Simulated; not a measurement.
```
Simulated STM of Re(0001)-(2x1)-Ce surface alloy
1.0
     5.52000    0.00000    0.00000
     1.38000    2.39023    0.00000
     0.00000    0.00000   24.83410
Re Ce
7 1
Direct
  0.33333 0.66667 0.34227
  0.83333 0.66667 0.34227
  0.00000 0.00000 0.43201
  0.50000 0.00000 0.43201
  0.34198 0.65834 0.52323
  0.82809 0.67220 0.52247
  0.01097 0.98931 0.60606
  0.49186 0.00815 0.64607
# method: plane-wave DFT, PBE, built-in PAW; Tersoff-Hamann images (and 1 further level or step)
# program: unnamed code
# settings of one run: cutoff 420 eV, 12×24×1 k-mesh, Fermi-Dirac occupations, smearing width 0.05 eV, surface Re(0001)-(2x1)-Ce surface alloy, biases (-0.05, -0.4, -1.2, 0.05, 0.4, 1.2) V, heights (3.5) Å
# cost: 4 runs, 6.4 min in all on 2 threads of AMD EPYC 9R45, shared host (the runs of this entry)
# notes: This run has no spin polarisation, although Ce can carry a moment. The program’s warnings: xc potential rough in thin density. Windows of 0.1 eV or less hold few states of the mesh, so their images are sensitive to sampling. The in-plane cell was held at the value typed in, not relaxed. The main runs have no spin polarisation; a magnetic state could lie lower and would change these results. Spin-orbit coupling is left out, which matters for the bands of elements this heavy.
# work function: 2.70 eV
# filled states, sample bias -0.05 V, setpoint the mean density at 3.5 Å: corrugation 0.33 Å, highest 0.9 Å off the nearest upper atom (Re)
# filled states, sample bias -0.4 V, setpoint the mean density at 3.5 Å: corrugation 0.17 Å, highest 1.1 Å off the nearest upper atom (Re)
# filled states, sample bias -1.2 V, setpoint the mean density at 3.5 Å: corrugation 0.20 Å, highest over Re
# empty states, sample bias +0.05 V, setpoint the mean density at 3.5 Å: corrugation 0.26 Å, highest 1.4 Å off the nearest upper atom (Ce)
# empty states, sample bias +0.4 V, setpoint the mean density at 3.5 Å: corrugation 0.32 Å, highest 1.4 Å off the nearest upper atom (Ce)
# empty states, sample bias +1.2 V, setpoint the mean density at 3.5 Å: corrugation 0.49 Å, highest 1.3 Å off the nearest upper atom (Ce)
```

```
Simulated STM of Al(211)
1.0
     2.86378    0.00000    0.00000
     0.00000    7.01481    0.00000
     0.00000    0.00000   25.26703
Al
11
Direct
  0.50000 0.00000 0.33641
  0.00000 0.66667 0.36913
  0.50000 0.33333 0.40184
  0.00000 0.99570 0.43401
  0.50000 0.65922 0.46719
  0.00000 0.32219 0.50167
  0.50000 0.98797 0.53148
  0.00000 0.64917 0.56414
  0.50000 0.31256 0.60375
  0.00000 0.97849 0.62821
  0.50000 0.65122 0.66034
# method: plane-wave DFT, PBE, built-in PAW; Tersoff-Hamann images (and 1 further level or step)
# program: unnamed code
# settings of one run: cutoff 420 eV, 20×10×1 k-mesh, Fermi-Dirac occupations, smearing width 0.05 eV, surface Al(211), biases (-0.05, -0.4, -1.2, 0.05, 0.4, 1.2) V, heights (3, 5) Å
# cost: 4 runs, 2.4 min in all on 2 threads of AMD EPYC 9R45, shared host (the runs of this entry)
# notes: The program’s warnings: xc potential rough in thin density. Windows of 0.1 eV or less hold few states of the mesh, so their images are sensitive to sampling. The in-plane cell was held at the value typed in, not relaxed.
# work function: 4.08 eV
# filled states, sample bias -0.05 V, setpoint the mean density at 3 Å: corrugation 1.0 Å, highest over Al
# filled states, sample bias -0.05 V, setpoint the mean density at 5 Å: corrugation 0.57 Å, highest over Al
# filled states, sample bias -0.4 V, setpoint the mean density at 3 Å: corrugation 1.1 Å, highest over Al
# filled states, sample bias -0.4 V, setpoint the mean density at 5 Å: corrugation 0.72 Å, highest over Al
# filled states, sample bias -1.2 V, setpoint the mean density at 3 Å: corrugation 1.2 Å, highest over Al
# filled states, sample bias -1.2 V, setpoint the mean density at 5 Å: corrugation 0.69 Å, highest over Al
# empty states, sample bias +0.05 V, setpoint the mean density at 3 Å: corrugation 1.4 Å, highest over Al
# empty states, sample bias +0.05 V, setpoint the mean density at 5 Å: corrugation 1.0 Å, highest over Al
# empty states, sample bias +0.4 V, setpoint the mean density at 3 Å: corrugation 0.95 Å, highest over Al
# empty states, sample bias +0.4 V, setpoint the mean density at 5 Å: corrugation 0.57 Å, highest over Al
# empty states, sample bias +1.2 V, setpoint the mean density at 3 Å: corrugation 1.0 Å, highest over Al
# empty states, sample bias +1.2 V, setpoint the mean density at 5 Å: corrugation 0.68 Å, highest over Al
```

```
Simulated STM of Al(321)
1.0
     4.96022    0.00000    0.00000
    -1.65341    6.18648    0.00000
     0.00000    0.00000   25.65926
Al
17
Direct
  0.28571 0.35714 0.33126
  0.71429 0.14286 0.35236
  0.14286 0.92857 0.37345
  0.57143 0.71429 0.39454
  0.00000 0.50000 0.41563
  0.42456 0.28490 0.43468
  0.85227 0.06590 0.45613
  0.28059 0.85101 0.47734
  0.70577 0.63263 0.49826
  0.13215 0.41899 0.51722
  0.56249 0.20275 0.53721
  0.98683 0.98260 0.55773
  0.41379 0.76351 0.58151
  0.84150 0.55396 0.60451
  0.26935 0.33948 0.61833
  0.69267 0.11839 0.63998
  0.12488 0.92390 0.65844
# method: plane-wave DFT, r2SCAN, built-in PAW; Tersoff-Hamann images (and 1 further level or step)
# program: unnamed code
# settings of one run: cutoff 500 eV, 12×10×1 k-mesh, Fermi-Dirac occupations, smearing width 0.05 eV, surface Al(321), biases (-0.3, -1, -2, 0.3, 1, 2) V, heights (2.5, 4) Å
# cost: 4 runs, 7.1 min in all on 2 threads of AMD EPYC 9R45, shared host (the runs of this entry)
# notes: The program’s warnings: published levels not confirmed and xc potential rough in thin density. The in-plane cell was held at the value typed in, not relaxed.
# work function: 4.28 eV
# filled states, sample bias -0.3 V, setpoint the mean density at 4 Å: corrugation 0.90 Å, highest over Al
# filled states, sample bias -1 V, setpoint the mean density at 2.5 Å: corrugation 1.5 Å, highest over Al
# filled states, sample bias -1 V, setpoint the mean density at 4 Å: corrugation 0.90 Å, highest over Al
# filled states, sample bias -2 V, setpoint the mean density at 2.5 Å: corrugation 1.4 Å, highest over Al
# filled states, sample bias -2 V, setpoint the mean density at 4 Å: corrugation 0.92 Å, highest over Al
# empty states, sample bias +0.3 V, setpoint the mean density at 2.5 Å: corrugation 1.4 Å, highest over Al
# empty states, sample bias +0.3 V, setpoint the mean density at 4 Å: corrugation 0.79 Å, highest over Al
# empty states, sample bias +1 V, setpoint the mean density at 2.5 Å: corrugation 1.2 Å, highest over Al
# empty states, sample bias +1 V, setpoint the mean density at 4 Å: corrugation 0.75 Å, highest over Al
# empty states, sample bias +2 V, setpoint the mean density at 2.5 Å: corrugation 1.2 Å, highest over Al
# empty states, sample bias +2 V, setpoint the mean density at 4 Å: corrugation 0.78 Å, highest over Al
```

[Logs are printed without paths, hosts, clocks, repeated set-up lines and the standing remarks that a program may print on its own settings, such as how far it seeks lower states.]

[Hosts, paths, dates, database ids (printed as entryN), source tags and the programs' standing remarks are cut or masked in the printed files.]
